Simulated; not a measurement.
### How much does Mg in Al(100), 2x2 scatter?

The cell holds 48 atoms: 47 Al and 1 Mg. Cell: a = 5.725 Å, b = 5.725 Å, c = 24.288 Å, α = 90.0°, β = 90.0°, γ = 90.0°. It derives from Al. Regions: lead, 24 atoms (24 Al); scattering region, 24 atoms (23 Al and 1 Mg). The structure is stacked along c, and the current runs across the ab planes.

- method: plane-wave DFT, PBE, PAW files; relaxation with the lead's layers held; PAW set soft_1 (and 2 further levels or steps)
- program: unnamed code
- settings of one run: cutoff 420 eV, 4×4×1 k-mesh, Fermi-Dirac occupations, smearing width 0.1 eV, face Al(100), defect Mg, site substitutional, lateral cell 2x2, PAW set soft 1
- cost: 3 runs, 7.5 min in all on 4 threads of Arm Neoverse V1, shared host (the runs of this entry)
- notes: This run has no spin polarisation although its electron count is odd. The program’s warnings: symmetry narrowed by constraints.
- share of channels that pass, rigid: 0.937
- area resistance, rigid: 0.0456 fΩ m²
- resistivity per at.% from the area resistance, times 3/4, rigid: 0.676 µΩ cm
- share of channels that pass, relaxed: 0.935
- area resistance, relaxed: 0.0477 fΩ m²
- resistivity per at.% from the area resistance, times 3/4, relaxed: 0.707 µΩ cm

The plane of defects adds 0.048 fΩ m². Scaled to one atomic per cent that is 0.94 µΩ cm as it stands and 0.71 with the factor 3/4 for isotropic scattering on a spherical Fermi surface. These are rough estimates of the dilute value, not bounds. One Mg in each 2x2 cell reflects 6.5 % of the lead's channels.

[Hosts, paths, dates, database ids (printed as entryN), source tags and the programs' standing remarks are cut or masked in the printed files.]
